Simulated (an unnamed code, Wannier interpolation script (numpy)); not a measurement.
## honeycomb InSb sheet capped with I on both sides: spin Hall conductivity from Wannier functions

How well does honeycomb InSb sheet capped with I on both sides turn a charge current into a spin current?

Method: PBE, plane waves, spinors with spin–orbit coupling; Wannier interpolation on the unnamed code's states.

**1. Set-up**

The cell holds 4 atoms: 1 In, 1 Sb and 2 I. Its edges and angles: a = 4.993 Å, b = 4.993 Å, c = 19.190 Å, α = 90.0°, β = 90.0°, γ = 120.0°. own sheet built from covalent radii, 13 A of vacuum; start for a relaxation. Vacuum lies along c.

 

**2. Coarse relaxation**

The built sheet is only a guess, so atoms and in-plane cell are relaxed first, cheaply: no spin–orbit coupling and a coarse mesh. The height of the cell is held.

File input.yaml:

```yaml
crystal:
  lattice:
    - [4.99256, 0.0, 0.0]
    - [-2.49628, 4.323683, 0.0]
    - [0.0, 0.0, 19.19]
  atoms:
    - { symbol: In, position: [0.33333333, 0.66666667, 0.51524231] }
    - { symbol: Sb, position: [0.66666667, 0.33333333, 0.48397603] }
    - { symbol: I, position: [0.33333333, 0.66666667, 0.66167275] }
    - { symbol: I, position: [0.66666667, 0.33333333, 0.33910891] }
kpoints:
  mp_grid: { grid: [4, 4, 1] }
scf:
  occupations: { method: fermi_dirac, width: 0.05 }
  max_iter: 100
hamiltonian:
  xc: pbe
relax:
  adjacent_minimum: "off"
  f_tol: 0.05
  max_steps: 40
  cell: { fix: [c, alpha, beta] }
```

The run is started by

```
> dft run input.yaml --threads 4 --pin off --max-ram 10240MiB --backend cpu --events-out ev --progress --plain --runs-dir out
```

Numbers of over 12 decimals in the logs are rounded to 6 here.

The log of the run:

```text
Engine: dft, x86_64-unknown-linux-gnu
Pseudopotentials: kind: paw
Pseudopotential: In, paw, valence charge 13, recommended cutoff 420 eV (normal), In.paw
Pseudopotential: Sb, paw, valence charge 15, recommended cutoff 420 eV (normal), Sb.paw
Pseudopotential: I, paw, valence charge 17, recommended cutoff 420 eV (normal), I.paw
Functional definition: PBE
  parameter kappa = 0.804
[...]
cell:  # Å, volume = 402.2348 Å³
    - [4.919682, 0.0, 0]
    - [-2.459841, 4.260570, 0]
    - [0, 0, 19.19]
  atoms:
    - { symbol: In, position: [0.333333, 0.666667, 0.519710] }
    - { symbol: Sb, position: [0.666667, 0.333333, 0.480681] }
    - { symbol: I, position: [0.333333, 0.666667, 0.661905] }
    - { symbol: I, position: [0.666667, 0.333333, 0.337703] }
[key lines of the parts left out:]
SCF converged after 6 iterations
Free energy (F): -27109.015610 eV
Fermi energy:    -1.314480 eV
P = ⅓ Tr σ = -0.0289 GPa (-0.289 kbar)
```

The job ended after 8 s (4 threads of Intel Xeon Platinum 8488C (Sapphire Rapids), shared host; peak memory 0.77 GiB).

Step by step:

| step | energy less that of the first step (eV) | largest force component (eV/Å) | pressure (GPa) | volume (Å³) |
| --- | --- | --- | --- | --- |
| 1 | 0.0000 | 0.5686 | -0.31 | 414.24 |
| 2 | -0.0246 | 0.1988 | -0.27 | 406.77 |
| 3 | -0.0348 | 0.2257 | 0.07 | 405.74 |
| 4 | -0.0397 | 0.0088 | -0.05 | 404.18 |
| 5 | -0.0404 | 0.0080 | -0.03 | 402.23 |
| 6* | -0.0397 | 0.0079 | -0.03 | 402.23 |

Relaxation steps marked * repeat the geometry before them on a plane-wave basis chosen anew for their cell, so energy and pressure can jump there.

The run keeps the 6 symmetry operations that it works with, so distortions that break them were not tested.

| cell as run | before | after | change |
| --- | --- | --- | --- |
| a (Å) | 4.993 | 4.920 | -1.5 % |
| b (Å) | 4.993 | 4.920 | -1.5 % |

The atoms that moved most (Å, along periodic axes as changes of fractional coordinates times the final cell, across vacuum about the mean position):

| atom | dx | dy | dz | length |
| --- | --- | --- | --- | --- |
| In1 | 0.000 | 0.000 | 0.086 | 0.086 |
| Sb2 | 0.000 | 0.000 | -0.063 | 0.063 |
| I4 | 0.000 | 0.000 | -0.027 | 0.027 |

**3. Relaxation**

A finer mesh and a tighter force limit carry the relaxation on; a new start also renews the basis for the changed cell.

File input.yaml:

```yaml
crystal:
  lattice:
    - [4.9196820082, 0.0, 0.0]
    - [-2.4598410041, 4.2605695976, 0.0]
    - [0.0, 0.0, 19.19]
  atoms:
    - { symbol: In, position: [0.3333333333, 0.6666666667, 0.5197104494] }
    - { symbol: Sb, position: [0.6666666667, 0.3333333333, 0.4806809503] }
    - { symbol: I, position: [0.3333333333, 0.6666666667, 0.6619052375] }
    - { symbol: I, position: [0.6666666667, 0.3333333333, 0.3377033628] }
kpoints:
  mp_grid: { grid: [6, 6, 1] }
scf:
  occupations: { method: fermi_dirac, width: 0.05 }
  max_iter: 100
hamiltonian:
  xc: pbe
relax:
  adjacent_minimum: "off"
  f_tol: 0.01
  max_steps: 60
  cell: { fix: [c, alpha, beta] }
```

The log of the run:

```text
[...]
Crystal: 4 atoms, lattice volume = 402.235 Å³
Basis set: ecut = 420 eV, 7847 PW (Γ), exchange–correlation on 72×72×270 points (8 copies of the dense FFT grid, shifted against one another)
Bands: 38, of which v1, the nominal top of the filled ones, is band 31 counted from 1 (30 counted from 0)
Symmetry: 6 space group operations
[...]
k-points: 7 of 36 (time reversal used)
[...]
--- Relaxed structure (5 steps of the walk, 5 accepted, 1 SCFs on fresh bases) ---
[...]
cell:  # Å, volume = 393.9967 Å³
    - [4.869041, 0.0, 0]
    - [-2.434521, 4.216714, 0]
    - [0, 0, 19.19]
  atoms:
    - { symbol: In, position: [0.333333, 0.666667, 0.520973] }
    - { symbol: Sb, position: [0.666667, 0.333333, 0.479619] }
    - { symbol: I, position: [0.333333, 0.666667, 0.662661] }
    - { symbol: I, position: [0.666667, 0.333333, 0.336748] }
[key lines of the parts left out:]
SCF converged after 5 iterations
Free energy (F): -27109.064514 eV
Fermi energy:    -1.167817 eV
P = ⅓ Tr σ = -0.0029 GPa (-0.029 kbar)
```

Run time: 8.8 s. Hardware: 4 threads; peak memory 0.83 GiB; 32 s of CPU time.

The steps of the relaxation:

| step | energy less that of the first step (eV) | largest force component (eV/Å) | pressure (GPa) | volume (Å³) |
| --- | --- | --- | --- | --- |
| 1 | 0.0000 | 0.0765 | -0.09 | 402.23 |
| 2 | -0.0018 | 0.0552 | -0.12 | 397.61 |
| 3 | -0.0041 | 0.0611 | -0.02 | 396.32 |
| 4 | -0.0046 | 0.0153 | 0.00 | 394.83 |
| 5 | -0.0048 | 0.0040 | 0.00 | 394.00 |
| 6* | -0.0043 | 0.0040 | 0.00 | 394.00 |

Relaxation steps marked * repeat the geometry before them on a plane-wave basis chosen anew for their cell, so energy and pressure can jump there.

Forces are held to the 6 operations that the run works with; a distortion that breaks them can't arise in this run.

| cell as run | before | after | change |
| --- | --- | --- | --- |
| a (Å) | 4.920 | 4.869 | -1.0 % |
| b (Å) | 4.920 | 4.869 | -1.0 % |

The atoms that moved most (Å, along periodic axes as changes of fractional coordinates times the final cell, across vacuum about the mean position):

| atom | dx | dy | dz | length |
| --- | --- | --- | --- | --- |
| In1 | 0.000 | 0.000 | 0.024 | 0.024 |
| Sb2 | 0.000 | 0.000 | -0.020 | 0.020 |
| I4 | 0.000 | 0.000 | -0.018 | 0.018 |
| I3 | 0.000 | 0.000 | 0.014 | 0.014 |

**4. Self-consistent run**

Without spin–orbit coupling the spin Hall conductivity of a non-magnetic crystal vanishes, so the run uses two-component states. It also sets the energy scale for the windows of the Wannier step. A path through the zone is solved too, as a test for the model.

File input.yaml:

```yaml
crystal:
  lattice:
    - [4.8690414223, 0.0, 0.0]
    - [-2.4345207112, 4.2167135638, 0.0]
    - [0.0, 0.0, 19.19]
  atoms:
    - { symbol: In, position: [0.3333333333, 0.6666666667, 0.5209729592] }
    - { symbol: Sb, position: [0.6666666667, 0.3333333333, 0.4796188595] }
    - { symbol: I, position: [0.3333333333, 0.6666666667, 0.6626605056] }
    - { symbol: I, position: [0.6666666667, 0.3333333333, 0.3367476756] }
kpoints:
  mp_grid: { grid: [5, 5, 1] }
  band_path:
    path:
      - [0.0, 0.0, 0.0]
      - [0.5, 0.0, 0.0]
      - [0.3333333333, 0.3333333333, 0.0]
      - [0.0, 0.0, 0.0]
    npoints: 15
scf:
  occupations: { method: fermi_dirac, width: 0.05 }
  n_extra_bands: 12
  max_iter: 120
hamiltonian:
  xc: pbe
magnetization:
  noncollinear: true
  spin_orbit: true
output:
  write_bands: true
  eigenvalues: true
checkpoint:
  write: ck
```

The log of the run:

```text
[...]
non-collinear run that drives no moment, with spin-orbit: no starting moment large enough to seed its density (crystal.atoms[].spin), no starting occupations that ask for one, no magnetisation constraint and no magnetic field, so the semilocal B_xc is pinned to zero
Crystal: 4 atoms, lattice volume = 393.997 Å³
Basis set: ecut = 420 eV, 7679 PW (Γ)
Bands: 74, of which v1, the nominal top of the filled ones, is band 62 counted from 1 (61 counted from 0)
Symmetry: 6 space group operations + 6 with time reversal
[...]
k-points: 5 of 25 (time reversal used)
Projection manifold: j_resolved (fully-relativistic pseudo-atomic orbitals)
[...]
SCF iter   1: F=—  HF=-27119.802672 eV  |F-HF|=—  |Δ(HF+E_count)|=         —  Δρ=1.21e-2  dr2=1.25e0  dr2_m=0.00e0 (ungated)  ethr=2.04e-3  |M|=0.00e0 ∫|m|=0.00e0 μB  |m|>n=0.0e0 m-floor=0.0e0 τ_xc=0.0e0  β_m=1.00  ⟨swp⟩=2.2  Hψ=2514  notcnv=0
[...]
spin=Noncollinear: LDOS preconditioning applied to the charge; magnetization (m_x, m_y, m_z) channels mix plain (no charge-response kernel on spin).
SCF iter   2: F=—  HF=-27119.879540 eV  |F-HF|=—  |Δ(HF+E_count)|=   7.69e-2  Δρ=9.47e-3  dr2=2.24e0  dr2_m=0.00e0 (ungated)  ethr=2.02e-3  |M|=0.00e0 ∫|m|=0.00e0 μB  |m|>n=0.0e0 m-floor=0.0e0 τ_xc=0.0e0  β_m=0.78  ⟨swp⟩=4.2  Hψ=1065  notcnv=0  defer=32
[...]
SCF iter   9: F=-27119.515299 eV  HF=-27119.515299 eV  |F-HF|=9.07e-9  |Δ(HF+E_count)|=   2.36e-7  Δρ=2.61e-6  dr2=4.00e-8  dr2_m=0.00e0 (ungated)  ethr=1.61e-10  |M|=0.00e0 ∫|m|=0.00e0 μB  |m|>n=0.0e0 m-floor=0.0e0 τ_xc=0.0e0  ⟨swp⟩=16.0  Hψ=1732  notcnv=0
SCF 1 converged in 9 iterations: F = -27119.515299 eV  dr2 = 4.00e-8
[...]
NSCF: frozen V_eff on 46 k-points
SCF converged after 9 iterations
Magnetization: |M| = 0.0000 μB,  M = (+0.0000, +0.0000, +0.0000) μB
Absolute magnetization: 0.0000 μB (∫|m|)
  site 0: m = (+0.0000, +0.0000, +0.0000) μB, |m| = 0.0000 μB  (R = 1.12 Å)
  site 1: m = (+0.0000, +0.0000, +0.0000) μB, |m| = 0.0000 μB  (R = 1.13 Å)
  site 2: m = (+0.0000, +0.0000, +0.0000) μB, |m| = 0.0000 μB  (R = 1.12 Å)
  site 3: m = (+0.0000, +0.0000, +0.0000) μB, |m| = 0.0000 μB  (R = 1.13 Å)
Free energy (F): -27119.515299 eV
[...]
Internal energy: -27119.512687 eV  (E = F + TS)
E sigma→0 (E₀):  -27119.513993 eV
Entropy (-TS):   -0.002612 eV (-0.653 meV/atom)
Fermi energy:    -1.007570 eV
[...]
--- Band table (eV; the first three rows and the last of 5) ---
  k-point 0: bands = [... 58 lower, -1.4392, -1.4392, -1.1562, -1.1562, -0.8838, -0.8838, 0.4687, 0.4687, ... 8 higher]
  k-point 1: bands = [... 58 lower, -1.7848, -1.7713, -1.2916, -1.2628, 0.1397, 0.1849, 0.6435, 0.7187, ... 8 higher]
  k-point 2: bands = [... 58 lower, -2.0490, -2.0478, -1.4906, -1.4811, 0.2167, 0.2216, 0.8989, 0.9047, ... 8 higher]
  k-point 4: bands = [... 58 lower, -2.2789, -2.1230, -1.8411, -1.7745, 0.7382, 0.8479, 1.4226, 1.6302, ... 8 higher]
```

The job ended after 41 s (4 threads; peak memory 2.5 GiB; 2.7 min of CPU time).

Read from the output:

* Fermi energy: -1.008 eV
* gap, the smaller of mesh and path: 0.221 eV

The run, held to time reversal, converged; its Fermi energy lies at -1.01 eV on this program's zero.

**5. Topological invariants**

The run restarts from the converged density, follows the filled states over planes of the zone, and reads parities where the symmetry of the state allows it.

input.yaml, the sections that differ from step 4:

```yaml
kpoints:
  mp_grid: { grid: [5, 5, 1] }
checkpoint:
  read: ck
output:
  topological_invariants: true
# crystal, scf, hamiltonian, magnetization: as in step 4
```

The log of the run:

```text
[...]
Crystal: 4 atoms, lattice volume = 393.997 Å³
Basis set: ecut = 420 eV, 7679 PW (Γ)
Bands: 74, of which v1, the nominal top of the filled ones, is band 62 counted from 1 (61 counted from 0)
Symmetry: 6 space group operations + 6 with time reversal
[...]
k-points: 5 of 25 (time reversal used)
[...]
--- Topological invariants of the lowest 62 bands, as many as the electrons (of this functional, at the state reached) ---
  two sampled axes: the sheet's index is ν = 1
  bands 62 and 63 are separated throughout the plane, as estimated from the states at the SCF's k-points
  smallest direct gap kept (no minimum is searched for): 0.2688 eV, known to 1.3e-3 eV, at k = (0.0125, 0.0125, 0.0000) in reciprocal vectors
  plane       ν
  k3 = 0      1
[key lines of the parts left out:]
Converged-ψ floor refinement (derivative, response, wavefunction or occupation consumer): ⟨swp⟩=8.2  Hψ=2727  notcnv=0
SCF converged after 3 iterations
Magnetization: |M| = 0.0000 μB,  M = (+0.0000, +0.0000, +0.0000) μB
Free energy (F): -27119.515299 eV
Fermi energy:    -1.007471 eV
```

Wall time 35 s (4 threads); peak memory 2.3 GiB; 2.1 min of CPU time.

Planes of the zone:

| normal | place | result |
| --- | --- | --- |
| b3 | centre | ν = 1 |

The Z₂ index is 1: the filled bands are those of a quantum spin Hall system, with protected edge states across the direct gap.

**6. Overlaps and projections**

Hall sums need up to millions of k-points, far too many to solve directly. Wannier functions carry the Hamiltonian from a coarse mesh to any point. States in the frozen window are kept exactly on the mesh, and the wide outer window gives the s and p orbitals states to project on.

Trial orbitals: In 5s, In 5p, Sb 5s, Sb 5p, I 5s and I 5p (32 spinor functions). The windows are counted from the Fermi energy of the run before: outer to 10.7 eV above it, frozen to 3.1 eV.

input.yaml, as its differences from that of step 5:

```diff
@@ -24,2 +24,12 @@
 output:
-  topological_invariants: true
+  wannier:
+    kmesh: [3, 3, 1]
+    projections:
+      - { species: In, l: s, shell: 5 }
+      - { species: In, l: p, shell: 5 }
+      - { species: Sb, l: s, shell: 5 }
+      - { species: Sb, l: p, shell: 5 }
+      - { species: I, l: s, shell: 5 }
+      - { species: I, l: p, shell: 5 }
+    seedname: w
+    disentanglement: { window: [-13.66, 9.66], frozen_window: [-13.66, 2.12] }
```

The log of the run:

```text
[...]
Crystal: 4 atoms, lattice volume = 393.997 Å³
Basis set: ecut = 420 eV, 7679 PW (Γ)
Bands: 74, of which v1, the nominal top of the filled ones, is band 62 counted from 1 (61 counted from 0)
Symmetry: 6 space group operations + 6 with time reversal
[...]
k-points: 5 of 25 (time reversal used)
Projection manifold: j_resolved (fully-relativistic pseudo-atomic orbitals)
[...]
SCF iter   3: F=-27119.515299 eV  HF=-27119.515299 eV  |F-HF|=9.84e-9  |Δ(HF+E_count)|=   7.90e-8  Δρ=1.94e-6  dr2=1.21e-8  dr2_m=0.00e0 (ungated)  ethr=1.09e-10  |M|=0.00e0 ∫|m|=0.00e0 μB  |m|>n=0.0e0 m-floor=0.0e0 τ_xc=0.0e0  ⟨swp⟩=1.0  Hψ=1086  notcnv=0
SCF 1 converged in 3 iterations: F = -27119.515299 eV  dr2 = 1.21e-8
[...]
WARN: eigensolver did not converge (k=0): 4 band(s) unlocked after 20 sweeps at ethr=1.70e-12 eV (storage-precision floor; scheduled 1.00e-12 eV) (lowest unlocked band 70, counted from 0; max residual 1.40e-3 eV among the unlocked bands, 1.40e-3 eV over every band; other slots of this pass that fall short are told together in one closing line; warning suppressed until the next SCF loop or pass starts)
WARN: eigensolver did not converge in 5 slots of this pass, the one above among them; of largest residual over every band (k=1): 6 band(s) unlocked (lowest unlocked band 68, counted from 0; max residual 1.11e-2 eV among the unlocked bands, 1.11e-2 eV over every band); of lowest unlocked band (k=1): band 68
the Wannier pass solved 5 of the 9 points of its mesh, and has the states at the others by symmetry: states obtained by the crystal's operations at points that were solved too leave a residual of 2.79e-13 eV (read by the count's bands and the next), within 6.67e-6 eV
[...]
SCF converged after 3 iterations
Magnetization: |M| = 0.0000 μB,  M = (+0.0000, +0.0000, +0.0000) μB
Absolute magnetization: 0.0000 μB (∫|m|)
  site 0: m = (+0.0000, +0.0000, +0.0000) μB, |m| = 0.0000 μB  (R = 1.12 Å)
  site 1: m = (+0.0000, +0.0000, +0.0000) μB, |m| = 0.0000 μB  (R = 1.13 Å)
  site 2: m = (+0.0000, +0.0000, +0.0000) μB, |m| = 0.0000 μB  (R = 1.12 Å)
  site 3: m = (+0.0000, +0.0000, +0.0000) μB, |m| = 0.0000 μB  (R = 1.13 Å)
Free energy (F): -27119.515299 eV
[...]
Internal energy: -27119.512687 eV  (E = F + TS)
E sigma→0 (E₀):  -27119.513993 eV
Entropy (-TS):   -0.002613 eV (-0.653 meV/atom)
Fermi energy:    -1.007471 eV
[...]
--- Band table (eV; the first three rows and the last of 5) ---
  k-point 0: bands = [... 58 lower, -1.4391, -1.4391, -1.1561, -1.1561, -0.8837, -0.8837, 0.4688, 0.4688, ... 8 higher]
  k-point 1: bands = [... 58 lower, -1.7847, -1.7712, -1.2915, -1.2627, 0.1398, 0.1850, 0.6436, 0.7187, ... 8 higher]
  k-point 2: bands = [... 58 lower, -2.0489, -2.0477, -1.4906, -1.4810, 0.2168, 0.2218, 0.8990, 0.9048, ... 8 higher]
  k-point 4: bands = [... 58 lower, -2.2789, -2.1229, -1.8410, -1.7744, 0.7383, 0.8479, 1.4227, 1.6303, ... 8 higher]
```

It took 43 s on 4 threads; peak memory 2.5 GiB; 2.7 min of CPU time.

The run warns that some states missed the solver's threshold; the test on the path below shows whether that reached the model.

The run wrote the overlaps, projections and energies for the next step.

(Continued in part 2 of 2.)

[Logs and program files are shortened in this print: banners, set-up blocks, solver, clock and traceback lines can be left out without a mark of their own.]

[Logs are printed without paths, hosts, clocks, repeated set-up lines and the standing remarks that a program may print on its own settings, such as how far it seeks lower states.]

[Hosts, paths, dates, database ids (printed as entryN), source tags and the programs' standing remarks are cut or masked in the printed files.]

[Where a cell is said to come from a database of computed structures, the database is the Materials Project.]

[Lattice constants of own cells that a recipe calls measured were typed without a cited source.]
